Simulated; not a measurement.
# Current across vacuum gaps: Ni(111) / 4.0 Å vacuum / Ni(111) and others, part 2 of 2

Aim: how fast does the conductance fall with the vacuum gap, starting from Ni(111) / 4.0 Å vacuum / Ni(111)?

unnamed code; plane-wave DFT, PBE, PAW files, collinear spin; density and current solved under bias between two reservoirs (Landauer), atoms on ideal sites; PAW set soft_1.

So far: Set-up; The sweep at 4.0 Å.

## 2. The sweep at 4.0 Å (continued)

The Hartree potential energy less that at 0 V, planar mean by z:

| z (Å) | 0.4 V (eV) | 0.8 V (eV) |
| --- | --- | --- |
| 0 | 4.0e-4 | 0.0011 |
| 2 | 0.0747 | 0.150 |
| 4 | 0.148 | 0.298 |
| 6 | 0.200 | 0.401 |
| 8 | 0.200 | 0.400 |
| 10 | 0.199 | 0.398 |
| 12 | 0.196 | 0.394 |
| 14 | 0.192 | 0.388 |
| 16 | 0.189 | 0.381 |
| 18 | 0.186 | 0.376 |
| 20 | 0.185 | 0.372 |
| 22 | 0.184 | 0.371 |
| 24 | 0.183 | 0.369 |
| 26 | 0.183 | 0.368 |
| 28 | 0.184 | 0.371 |
| 30 | 0.181 | 0.347 |
| 32 | -0.108 | -0.204 |
| 34 | -0.187 | -0.378 |
| 36 | -0.188 | -0.378 |
| 38 | -0.186 | -0.376 |
| 40 | -0.188 | -0.378 |
| 42 | -0.188 | -0.379 |
| 44 | -0.190 | -0.382 |
| 46 | -0.192 | -0.386 |
| 48 | -0.195 | -0.391 |
| 50 | -0.197 | -0.395 |
| 52 | -0.199 | -0.398 |
| 54 | -0.200 | -0.399 |
| 56 | -0.200 | -0.401 |
| 58 | -0.173 | -0.348 |
| 60 | -0.102 | -0.204 |
| 62 | -0.0279 | -0.0556 |

Spin density in the ca plane at fractional y = 0.000, with atoms of Ni within 0.2 Å of it.

Values in e/Å³, 5 rows by 16 columns, each cell a mean:
```
0.0 0.0 0.0 0.0 0.1 0.5 0.0 0.0 0.0 0.0 0.1 0.6 0.0 0.0 0.0 0.0
0.0 0.0 0.0 0.0 0.0 0.0 0.0 0.0 0.0 0.0 0.0 0.0 0.0 0.0 0.0 0.0
0.0 0.0 0.0 0.0 0.0 0.0 0.0 0.0 0.0 0.0 0.0 0.0 0.0 0.0 0.0 0.0
0.0 0.0 0.0 0.0 0.0 0.1 0.0 0.0 0.0 0.0 0.0 0.1 0.0 0.0 0.0 0.0
0.0 0.0 0.0 0.0 0.3 0.9 0.0 0.0 0.0 0.0 0.1 1.1 0.0 0.0 0.0 0.0
```
Columns run along c (16.0 Å, from fractional 0.71 to 0.97 of the cell), rows up along a (2.5 Å). Atoms in or near the plane, at fractional coordinates: Ni at (0.79, 0.00), Ni at (0.89, 0.00).

Valence density in the ca plane at fractional y = 0.000, with atoms of Ni within 0.2 Å of it. It is the smooth field of the valence electrons, not physical close to the nuclei.

Ten steps, logarithmic in the rise over the least value, from '0' (0 e/Å³) to '9' (47 e/Å³), each cell a mean:
```
10110000110147862101000001001588510000000000
11111001111124531111110011111255300000000000
11221111211011211112211112110112100000000000
11221112221001110112211123210011000000000000
11221111221011110112211122210111100000000000
11111001111113321111110111111233200000000000
11110000111137751111100011111477410000000000
10000000000148972100000000001599610000000000
```
Columns run along c (16.0 Å, from fractional 0.71 to 0.97 of the cell), rows up along a (2.5 Å). Atoms in or near the plane, at fractional coordinates: Ni at (0.79, 0.00), Ni at (0.89, 0.00).

Electrostatic potential energy in the ca plane at fractional y = 0.000, with atoms of Ni within 0.2 Å of it. With pseudopotentials it is smooth inside the atoms' cores, unlike the true potential.

Ten even steps from '0' (-11 eV) to '9' (18 eV), each cell a mean:
```
78888998888605822888889888885167148999999999
87667887668720115876688876787211169999999999
86225874137874358752268731378633689999999999
84003772016887788730047610168877899999999999
85114773026876678741157620278766789999999999
87547886457740026864578864677300379999999999
78778988778613513887789887885145058999999999
78888998888518942788899988884189238999999999
```
Columns run along c (16.0 Å, from fractional 0.71 to 0.97 of the cell; values clipped at the 3rd and 97th percentile), rows up along a (2.5 Å). Atoms in or near the plane, at fractional coordinates: Ni at (0.79, 0.00), Ni at (0.89, 0.00).

I/V at 0.4 V is 0.1812 G0 per cell.

By hand: at 0.8 V the transmission averages 0.169 per spin between −V/2 and V/2, so I ≈ G0 T V = 7.748×10⁻⁵ S × 0.169 × 0.8 V = 1.0e-5 A, against 1.0e-5 A from the program's sum.

## 3. The sweep at 5.5 Å, gap 5.5 A, plane to plane

The gap changes to 5.5 Å.

The cell differs from the one that the last finished run ended in (c 62.761 → 64.261 Å).

input.yaml

```yaml
crystal:
  lattice:
    - [2.4918442969, 0.0, 0.0]
    - [-1.2459221485, 2.1580004634, 0.0]
    - [0.0, 0.0, 64.2608116697]
  atoms:
    - { symbol: Ni, position: [0.0, 0.0, 0.108931086], spin: 1.0 }
    - { symbol: Ni, position: [0.3333333333, 0.6666666667, 0.1405924095], spin: 1.0 }
    - { symbol: Ni, position: [0.6666666667, 0.3333333333, 0.172253733], spin: 1.0 }
    - { symbol: Ni, position: [0.0, 0.0, 0.2039150566], spin: 1.0 }
    - { symbol: Ni, position: [0.3333333333, 0.6666666667, 0.2355763801], spin: 1.0 }
    - { symbol: Ni, position: [0.6666666667, 0.3333333333, 0.2672377036], spin: 1.0 }
    - { symbol: Ni, position: [0.0, 0.0, 0.2988990271], spin: 1.0 }
    - { symbol: Ni, position: [0.3333333333, 0.6666666667, 0.3305603507], spin: 1.0 }
    - { symbol: Ni, position: [0.6666666667, 0.3333333333, 0.3622216742], spin: 1.0 }
    - { symbol: Ni, position: [0.0, 0.0, 0.3938829977], spin: 1.0 }
    - { symbol: Ni, position: [0.3333333333, 0.6666666667, 0.4255443213], spin: 1.0 }
    - { symbol: Ni, position: [0.6666666667, 0.3333333333, 0.4572056448], spin: 1.0 }
    - { symbol: Ni, position: [0.3333333333, 0.6666666667, 0.5427943552], spin: 1.0 }
    - { symbol: Ni, position: [0.6666666667, 0.3333333333, 0.5744556787], spin: 1.0 }
    - { symbol: Ni, position: [0.0, 0.0, 0.6061170023], spin: 1.0 }
    - { symbol: Ni, position: [0.3333333333, 0.6666666667, 0.6377783258], spin: 1.0 }
    - { symbol: Ni, position: [0.6666666667, 0.3333333333, 0.6694396493], spin: 1.0 }
    - { symbol: Ni, position: [0.0, 0.0, 0.7011009729], spin: 1.0 }
    - { symbol: Ni, position: [0.3333333333, 0.6666666667, 0.7327622964], spin: 1.0 }
    - { symbol: Ni, position: [0.6666666667, 0.3333333333, 0.7644236199], spin: 1.0 }
    - { symbol: Ni, position: [0.0, 0.0, 0.7960849434], spin: 1.0 }
    - { symbol: Ni, position: [0.3333333333, 0.6666666667, 0.827746267], spin: 1.0 }
    - { symbol: Ni, position: [0.6666666667, 0.3333333333, 0.8594075905], spin: 1.0 }
    - { symbol: Ni, position: [0.0, 0.0, 0.891068914], spin: 1.0 }
magnetization:
  spin_polarized: true
kpoints:
  mp_grid: { grid: [9, 9, 1] }
hamiltonian:
  xc: pbe
  pseudopotentials: { kind: paw, paw: { folder: soft_1 } }
scf:
  occupations: { method: fermi_dirac, width: 0.1 }
  max_iter: 80
output:
  current_voltage:
    leads: [[5, 6], [17, 18]]
    bias: [0.4, 0.8]
    kmesh: [20, 20]
    de: 0.036
    electrode_ends: [11, 12]
  write_potential: true
  write_density: true
  volumetric_format: npy
```

Launch:

```sh
$ dft run input.yaml --threads 4 --pin off --max-ram 15360MiB --backend cpu --events-out ev --progress --plain --runs-dir out
```

Numbers of over 12 decimals in the logs are rounded to 6 here.

Output:

```text
[...]
Crystal: 24 atoms, lattice volume = 345.556 Å³
Basis set: ecut = 420 eV, 6509 PW (Γ)
Bands: 274, of which v1, the nominal top of the filled ones, is band 216 counted from 1 (215 counted from 0)
Symmetry: 12 space group operations
[...]
k-points: 12 of 81
[...]
Starting moments: Σ|m| = 24 μB on 24 of 24 sites
[...]
SCF iter   1: F=—  HF=-140134.246128 eV  |F-HF|=—  |Δ(HF+E_count)|=         —  Δρ=3.95e-2 (↑3.12e-2 ↓3.95e-2)  dr2=2.40e1  dr2_m=3.47e-1  M=20.604 μB ∫|m|=21.852 μB  β_m=0.30  ethr=3.10e-3  ⟨swp⟩=6.3  Hψ=25336  notcnv=0  defer=422
[...]
SCF iter  18: F=-140151.452462 eV  HF=-140151.452462 eV  |F-HF|=6.48e-8  |Δ(HF+E_count)|=   9.69e-9  Δρ=1.85e-6 (↑7.29e-7 ↓1.85e-6)  dr2=6.70e-8  dr2_m=1.64e-9  M=14.332 μB ∫|m|=16.561 μB  ethr=1.53e-11  ⟨swp⟩=12.0  Hψ=33981  notcnv=0
SCF 1 converged in 18 iterations: F = -140151.452462 eV  dr2 = 6.70e-8
[...]
bias +0 V, iteration  1: dr2 1.15e-1 eV, mean Fermi level 12.3562 eV
bias +0 V, iteration  2: dr2 4.20e-2 eV, mean Fermi level 12.3574 eV
bias +0 V, iteration  3: dr2 5.20e-3 eV, mean Fermi level 12.3537 eV
bias +0 V, iteration  4: dr2 1.06e-2 eV, mean Fermi level 12.3599 eV
bias +0 V, iteration  5: dr2 2.13e-2 eV, mean Fermi level 12.3559 eV
bias +0 V, iteration  6: dr2 3.13e-3 eV, mean Fermi level 12.3589 eV
bias +0 V, iteration  7: dr2 5.52e-4 eV, mean Fermi level 12.3570 eV
bias +0 V, iteration  8: dr2 3.25e-4 eV, mean Fermi level 12.3575 eV
bias +0 V, iteration  9: dr2 2.19e-4 eV, mean Fermi level 12.3566 eV
bias +0 V, iteration 10: dr2 7.90e-4 eV, mean Fermi level 12.3573 eV
bias +0 V, iteration 11: dr2 2.97e-4 eV, mean Fermi level 12.3564 eV
bias +0 V, iteration 12: dr2 5.91e-5 eV, mean Fermi level 12.3572 eV
bias +0 V, iteration 13: dr2 1.24e-5 eV, mean Fermi level 12.3565 eV
bias +0 V, iteration 14: dr2 9.36e-6 eV, mean Fermi level 12.3567 eV
bias +0 V, iteration 15: dr2 5.74e-6 eV, mean Fermi level 12.3566 eV
bias +0 V, iteration 16: dr2 6.66e-6 eV, mean Fermi level 12.3565 eV
bias +0 V, iteration 17: dr2 2.62e-6 eV, mean Fermi level 12.3568 eV
bias +0 V, iteration 18: dr2 8.68e-7 eV, mean Fermi level 12.3566 eV
bias +0 V, iteration 19: dr2 2.08e-7 eV, mean Fermi level 12.3566 eV
bias +0 V, iteration 20: dr2 5.77e-8 eV, mean Fermi level 12.3566 eV
bias +0.4 V, iteration  1: dr2 2.06e3 eV, mean Fermi level 12.3522 eV
bias +0.4 V, iteration  2: dr2 1.18e3 eV, mean Fermi level 12.3544 eV
bias +0.4 V, iteration  3: dr2 1.63e0 eV, mean Fermi level 12.3615 eV
bias +0.4 V, iteration  4: dr2 1.85e1 eV, mean Fermi level 12.3118 eV
bias +0.4 V, iteration  5: dr2 1.85e0 eV, mean Fermi level 12.3703 eV
bias +0.4 V, iteration  6: dr2 1.10e0 eV, mean Fermi level 12.3556 eV
bias +0.4 V, iteration  7: dr2 9.27e-2 eV, mean Fermi level 12.3547 eV
bias +0.4 V, iteration  8: dr2 7.51e-2 eV, mean Fermi level 12.3556 eV
bias +0.4 V, iteration  9: dr2 1.48e-2 eV, mean Fermi level 12.3557 eV
bias +0.4 V, iteration 10: dr2 1.01e-2 eV, mean Fermi level 12.3558 eV
bias +0.4 V, iteration 11: dr2 7.74e-3 eV, mean Fermi level 12.3567 eV
bias +0.4 V, iteration 12: dr2 1.87e-2 eV, mean Fermi level 12.3561 eV
bias +0.4 V, iteration 13: dr2 5.10e-3 eV, mean Fermi level 12.3565 eV
bias +0.4 V, iteration 14: dr2 7.41e-4 eV, mean Fermi level 12.3564 eV
bias +0.4 V, iteration 15: dr2 1.50e-3 eV, mean Fermi level 12.3563 eV
bias +0.4 V, iteration 16: dr2 8.62e-4 eV, mean Fermi level 12.3562 eV
bias +0.4 V, iteration 17: dr2 1.17e-3 eV, mean Fermi level 12.3562 eV
bias +0.4 V, iteration 18: dr2 7.70e-4 eV, mean Fermi level 12.3562 eV
bias +0.4 V, iteration 19: dr2 2.62e-4 eV, mean Fermi level 12.3562 eV
bias +0.4 V, iteration 20: dr2 1.57e-5 eV, mean Fermi level 12.3563 eV
[...]
bias +0.8 V, iteration  6: dr2 1.72e-4 eV, mean Fermi level 12.3551 eV
bias +0.8 V, iteration  7: dr2 1.55e-5 eV, mean Fermi level 12.3552 eV
bias +0.8 V, iteration  8: dr2 1.59e-5 eV, mean Fermi level 12.3551 eV
bias +0.8 V, iteration  9: dr2 9.66e-6 eV, mean Fermi level 12.3552 eV
bias +0.8 V, iteration 10: dr2 2.80e-6 eV, mean Fermi level 12.3551 eV
bias +0.8 V, iteration 11: dr2 1.40e-6 eV, mean Fermi level 12.3551 eV
bias +0.8 V, iteration 12: dr2 9.38e-7 eV, mean Fermi level 12.3551 eV
bias +0.8 V, iteration 13: dr2 7.32e-7 eV, mean Fermi level 12.3551 eV
bias +0.8 V, iteration 14: dr2 7.19e-7 eV, mean Fermi level 12.3551 eV
bias +0.8 V, iteration 15: dr2 1.19e-7 eV, mean Fermi level 12.3551 eV
bias +0.8 V, iteration 16: dr2 1.40e-7 eV, mean Fermi level 12.3551 eV
bias +0.8 V, iteration 17: dr2 4.01e-8 eV, mean Fermi level 12.3551 eV
transmission: 261 of 2552 steps passed
transmission: 515 of 2552 steps passed
[...]
transmission: 2552 of 2552 steps passed
[...]
SCF converged after 18 iterations
Magnetization: 14.3322 μB (223.1661 up, 208.8339 down)
Absolute magnetization: 16.5871 μB (∫|ρ↑−ρ↓|, with the PAW one-centre terms)
[...]
Per-site moments (μB) at R_I (Å): [(0.674953, 1.027886), (0.668569, 1.027886), (0.626964, 1.027886), (0.612778, 1.027886), (0.615798, 1.027886), (0.618358, 1.027886), (0.618458, 1.027886), (0.615947, 1.027886), (0.612702, 1.027886), (0.626602, 1.027886), (0.668160, 1.027886), (0.674123, 1.027886), (0.674123, 1.027886), (0.668160, 1.027886), (0.626602, 1.027886), (0.612702, 1.027886), (0.615947, 1.027886), (0.618458, 1.027886), (0.618358, 1.027886), (0.615798, 1.027886), (0.612778, 1.027886), (0.626964, 1.027886), (0.668569, 1.027886), (0.674953, 1.027886)]
Free energy (F): -140151.452462 eV
[...]
Internal energy: -140150.113936 eV  (E = F + TS)
E sigma→0 (E₀):  -140150.783199 eV
Entropy (-TS):   -1.338525 eV (-55.772 meV/atom)
Fermi energy:    12.354317 eV
[...]
--- Band table (eV; the first three rows and the last of 24) ---
  k-point 0 ↑: bands = [... 212 lower, 11.3284, 11.3284, 11.3284, 11.3284, 11.4510, 11.4624, 11.4624, 11.4624, ... 54 higher]
  k-point 1 ↑: bands = [... 212 lower, 11.2627, 11.2648, 11.2648, 11.2738, 11.3555, 11.3555, 11.4378, 11.4496, ... 54 higher]
  k-point 2 ↑: bands = [... 212 lower, 11.3422, 11.3422, 11.4126, 11.4126, 11.5037, 11.5037, 11.5238, 11.5345, ... 54 higher]
  k-point 11 ↓: bands = [... 212 lower, 12.4755, 12.4755, 12.4805, 12.4805, 17.2938, 17.2938, 17.2978, 17.2978, ... 54 higher]
--- Current–voltage curve ---
[...]
electrodes : end at 29.38 and 34.88 Å
  density    : 290 bands, filled at a thermal energy of 1.000e-1 eV; current at 300 K
[...]
At 0 V the conductance is 9.9608e-7 S, 1.8523e13 S/m².
```

Run time: 30 min. Hardware: 4 threads of Arm Neoverse V1, shared host; peak memory 4.1 GiB.

Numbers from this step:

```yaml
free_energy: -140151.4525 eV
energy_at_zero_smearing: -140150.7832 eV
fermi_energy: 12.35 eV
magnetization: 14.33 μB
conductance_at_0_v: 1.85e13 S/m²
conductance_at_0_v_per_cell: 0.01286 G₀
current_at_0p4_v: 3.94e-7 A
voltage_drop_at_0p4_v: 0.3979 V
current_at_0p8_v: 8.32e-7 A
voltage_drop_at_0p8_v: 0.7954 V
i_v_at_the_lowest_positive_bias_per_cell: 0.01272 G₀
```

Cell area 5.377 Å². Table of current through one cell by bias:

| bias (V) | I (μA) | current ampere up (μA) | current_ampere down (μA) |
| --- | --- | --- | --- |
| 0.000 | 0 | 0 | 0 |
| 0.400 | 0.394 | 0.166 | 0.228 |
| 0.800 | 0.832 | 0.307 | 0.525 |

Curves for up to five of the biases; the window between the two Fermi levels is ±V/2. Table of transmission per spin, zone mean, spin up by energy, zero at the mean Fermi level; read off at these points:

| energy (eV) | 0 V | 0.4 V | 0.8 V |
| --- | --- | --- | --- |
| -0.684 | - | - | 0.00715 |
| -0.612 | - | - | 0.00626 |
| -0.540 | - | - | 0.0202 |
| -0.504 | - | - | 0.0130 |
| -0.432 | - | 0.00645 | 0.00859 |
| -0.360 | - | 0.00688 | 0.00843 |
| -0.288 | 0.00760 | 0.00757 | 0.00854 |
| -0.216 | 0.00845 | 0.00843 | 0.00846 |
| -0.180 | 0.00901 | 0.00891 | 0.00866 |
| -0.108 | 0.0102 | 0.01000 | 0.00802 |
| -0.036 | 0.0115 | 0.0113 | 0.00778 |
| 0.000 | 0.0123 | 0.0120 | 0.00818 |
| 0.036 | 0.0131 | 0.0127 | 0.00859 |
| 0.108 | 0.0151 | 0.00959 | 0.00955 |
| 0.180 | 0.0176 | 0.0107 | 0.0107 |
| 0.216 | 0.0192 | 0.0113 | 0.0114 |
| 0.252 | 0.0208 | 0.0119 | 0.0122 |
| 0.288 | 0.0198 | 0.0126 | 0.0130 |
| 0.360 | - | 0.0143 | 0.0149 |
| 0.432 | - | 0.0162 | 0.0173 |
| 0.504 | - | - | 0.0136 |
| 0.540 | - | - | 0.0145 |
| 0.612 | - | - | 0.0168 |
| 0.684 | - | - | 0.0199 |

Curves for up to five of the biases; the window between the two Fermi levels is ±V/2. Table of transmission per spin, zone mean, spin down by energy, zero at the mean Fermi level; read off at these points:

| energy (eV) | 0 V | 0.4 V | 0.8 V |
| --- | --- | --- | --- |
| -0.684 | - | - | 0.0274 |
| -0.648 | - | - | 0.0183 |
| -0.576 | - | - | 0.0281 |
| -0.540 | - | - | 0.0302 |
| -0.504 | - | - | 0.0198 |
| -0.432 | - | 0.0231 | 0.0217 |
| -0.396 | - | 0.0157 | 0.0247 |
| -0.360 | - | 0.0137 | 0.0220 |
| -0.324 | - | 0.0136 | 0.0272 |
| -0.252 | 0.0217 | 0.0206 | 0.0196 |
| -0.216 | 0.0186 | 0.0306 | 0.0133 |
| -0.180 | 0.0165 | 0.0231 | 0.0119 |
| -0.108 | 0.0138 | 0.0156 | 0.0171 |
| -0.072 | 0.0130 | 0.0138 | 0.0255 |
| -0.036 | 0.0132 | 0.0129 | 0.0236 |
| 0.000 | 0.0132 | 0.0128 | 0.0224 |
| 0.036 | 0.0134 | 0.0125 | 0.0161 |
| 0.072 | 0.0141 | 0.0121 | 0.0147 |
| 0.108 | 0.0142 | 0.0121 | 0.0143 |
| 0.180 | 0.0110 | 0.0126 | 0.0151 |
| 0.216 | 0.0113 | 0.0130 | 0.0146 |
| 0.252 | 0.0119 | 0.0135 | 0.0121 |
| 0.324 | - | 0.0144 | 0.0122 |
| 0.360 | - | 0.0141 | 0.0129 |
| 0.396 | - | 0.0153 | 0.0132 |
| 0.432 | - | 0.0156 | 0.0137 |
| 0.504 | - | - | 0.0150 |
| 0.540 | - | - | 0.0146 |
| 0.576 | - | - | 0.0138 |
| 0.648 | - | - | 0.0159 |
| 0.684 | - | - | 0.0170 |

Open channels of the leads at 0 V, zone mean against energy, zero at the Fermi level:

| energy (eV) | channels left up | channels_left down | channels right up | channels_right down |
| --- | --- | --- | --- | --- |
| -0.288 | 0.547 | 1.43 | 0.547 | 1.43 |
| -0.252 | 0.578 | 1.56 | 0.578 | 1.56 |
| -0.216 | 0.608 | 1.67 | 0.608 | 1.67 |
| -0.180 | 0.637 | 1.7 | 0.637 | 1.7 |
| -0.144 | 0.593 | 1.58 | 0.593 | 1.58 |
| -0.108 | 0.593 | 1.56 | 0.593 | 1.56 |
| -0.072 | 0.593 | 1.62 | 0.593 | 1.62 |
| -0.036 | 0.593 | 1.72 | 0.593 | 1.72 |
| 0.000 | 0.623 | 1.80 | 0.623 | 1.80 |
| 0.036 | 0.623 | 1.77 | 0.623 | 1.77 |
| 0.072 | 0.623 | 1.88 | 0.623 | 1.88 |
| 0.108 | 0.623 | 1.89 | 0.623 | 1.89 |
| 0.144 | 0.652 | 1.75 | 0.652 | 1.75 |
| 0.180 | 0.682 | 1.45 | 0.682 | 1.45 |
| 0.216 | 0.682 | 1.25 | 0.682 | 1.25 |
| 0.252 | 0.682 | 1.13 | 0.682 | 1.13 |
| 0.288 | 0.682 | 0.998 | 0.682 | 0.998 |

The Hartree potential energy less that at 0 V, planar mean by z:

| z (Å) | 0.4 V (eV) | 0.8 V (eV) |
| --- | --- | --- |
| 2 | 0.0749 | 0.148 |
| 4 | 0.149 | 0.297 |
| 6 | 0.201 | 0.400 |
| 8 | 0.200 | 0.399 |
| 10 | 0.200 | 0.399 |
| 12 | 0.199 | 0.398 |
| 14 | 0.199 | 0.398 |
| 16 | 0.199 | 0.397 |
| 18 | 0.198 | 0.396 |
| 20 | 0.198 | 0.395 |
| 22 | 0.198 | 0.396 |
| 24 | 0.198 | 0.395 |
| 26 | 0.197 | 0.396 |
| 28 | 0.198 | 0.398 |
| 30 | 0.201 | 0.405 |
| 32 | 0.0184 | 0.0557 |
| 34 | -0.190 | -0.383 |
| 36 | -0.196 | -0.393 |
| 38 | -0.198 | -0.396 |
| 40 | -0.198 | -0.397 |
| 42 | -0.199 | -0.398 |
| 44 | -0.199 | -0.398 |
| 46 | -0.199 | -0.398 |
| 48 | -0.199 | -0.399 |
| 50 | -0.200 | -0.400 |
| 52 | -0.200 | -0.400 |
| 54 | -0.200 | -0.400 |
| 56 | -0.200 | -0.400 |
| 58 | -0.202 | -0.406 |
| 60 | -0.158 | -0.318 |
| 62 | -0.0842 | -0.171 |
| 64 | -0.00956 | -0.0210 |

I/V at 0.4 V is 0.01272 G0 per cell, against 0.1812 at 4 Å.

By hand for the two widest gaps: β = ln(0.181/0.0127) / (5.5 − 4) Å = 1.77 Å⁻¹, and ħ²β²/8m = 0.9525 eV Å² × β² = 2.99 eV.

## 4. Differences of the sweep at 4.0 Å

This step: plane-wave DFT, PBE, PAW files, collinear spin; density and current solved under bias between two reservoirs (Landauer), differences of the sweep; PAW set soft_1.

dI/dV by differences against bias:

| bias (V) | dI/dV by differences (G0 a cell) |
| --- | --- |
| 0.200 | 0.181 |
| 0.600 | 0.155 |

## 5. Differences of the sweep at 5.5 Å

dI/dV by differences against bias:

| bias (V) | dI/dV by differences (G0 a cell) |
| --- | --- |
| 0.200 | 0.0127 |
| 0.600 | 0.0141 |

## 6. The decay with the gap

This step: plane-wave DFT, PBE, PAW files, collinear spin; density and current solved under bias between two reservoirs (Landauer), atoms on ideal sites; fit of ln against the gap; PAW set soft_1.

Table of conductance at 0 V by gap:

| gap (Å) | conductance at 0 V (S/m²) |
| --- | --- |
| 4.000 | 3.1e14 |
| 5.500 | 1.9e13 |

Current at 0.8 V against gap:

| gap (Å) | current at 0.8 V (μA) |
| --- | --- |
| 4.000 | 10.4 |
| 5.500 | 0.832 |

## 7. Results

| Quantity | Value |
| --- | --- |
| I/V at 0.4 V, gap 4 Å | 0.1812 G0 per cell |
| I/V at 0.4 V, gap 5.5 Å | 0.01272 G0 per cell |
| decay constant β between the two widest gaps | 1.77 Å⁻¹ |
| apparent barrier ħ²β²/8m from the widest gaps | 2.99 eV |

What this shows: Between the two widest gaps the current (at 0.4 V) falls by a factor of 5.9 per ångström (β = 1.8 Å⁻¹), an apparent barrier of 3.0 eV. The gaps are counted from plane to plane of nuclei. An apparent barrier under the work function is expected while the two surface potentials overlap. At 0.8 V the share of the bias that falls between the cuts in the two leads rises from 95 % at 4 Å to 99.4 % at 5.5 Å. On every other k-point the current at 5.5 Å differs by up to 20 % (at 0.4 V), so the mesh isn't converged. One magnetic start was tried, and the two spins conduct in parallel without mixing.

[Logs are printed without paths, hosts, clocks, repeated set-up lines and the standing remarks that a program may print on its own settings, such as how far it seeks lower states.]

[Hosts, paths, dates, database ids (printed as entryN), source tags and the programs' standing remarks are cut or masked in the printed files.]
